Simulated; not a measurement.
Computed results, one entry a study.

### λ, α²F and ρ(T) of Pd-Zn-Pd stack of (111) layers

The cell holds 3 atoms: 2 Pd and 1 Zn. Its edges and angles: a = 2.738 Å, b = 2.738 Å, c = 32.866 Å, α = 90.0°, β = 90.0°, γ = 120.0°. Vacuum lies along c.

```xyz
3
Lattice="2.7378 0.0000 0.0000 -1.3689 2.3710 0.0000 0.0000 0.0000 32.8662" Properties=species:S:1:pos:R:3
Pd    0.0000    0.0000    5.7589
Zn    0.0000    1.5806    7.7666
Pd    1.3689    0.7903    9.7743
```

| Quantity | Value |
| --- | --- |
| method | DFT PBEsol, scalar-relativistic, plane waves, PAW; PAW set soft_1 |
| program | unnamed code |
| settings of one run | cutoff 420 eV, 18×18×1 k-mesh, Methfessel-Paxton occupations, smearing width 0.2 eV, 24×24×1 scattering mesh, 6×6×1 q-mesh, PAW set soft 1 |
| cost | 8 runs, 46 min in all on 4 threads of Arm Neoverse V1, shared host (the runs of this entry) |
| notes | Values taken over the cell’s volume include its vacuum. The program’s warnings: symmetry narrowed by fft grid. The resistivity is not converged: the component that moves most changes by 18 % between the two finest meshes at 300 K. The structure is a hand-built model. In the run quoted no mode is imaginary at the wavevectors of the 6×6×1 mesh; wavevectors off that mesh are interpolated. Only scattering by harmonic phonons counts; impurities, grain boundaries and thermal expansion are left out. The structure was built by hand as an ordered model, and its stability against other phases was not tested. |
| run | PBEsol, q 6×6×1, k 18×18×1, scattering 24×24×1 |
| coupling constant λ | 0.125 |
| log mean phonon energy ħω_log | 15.0 meV |
| states at the Fermi level | 0.731 states/eV/spin/cell |
| sheet resistance at 300 K | 34.2 Ω per square |
| change between its two finest scattering meshes | λ 22 %, resistivity at 300 K 18 % |
| time of that run | 36 min |

On the last rung that gave a resistivity at the base settings (q 6×6×1, k 18×18×1, scattering 24×24×1), Pd-Zn-Pd stack of (111) layers has λ = 0.12 and a phonon-limited sheet resistance of 34.2 Ω per square at 300 K.

[Logs are printed without paths, hosts, clocks, repeated set-up lines and the standing remarks that a program may print on its own settings, such as how far it seeks lower states.]

[Hosts, paths, dates, database ids (printed as entryN), source tags and the programs' standing remarks are cut or masked in the printed files.]
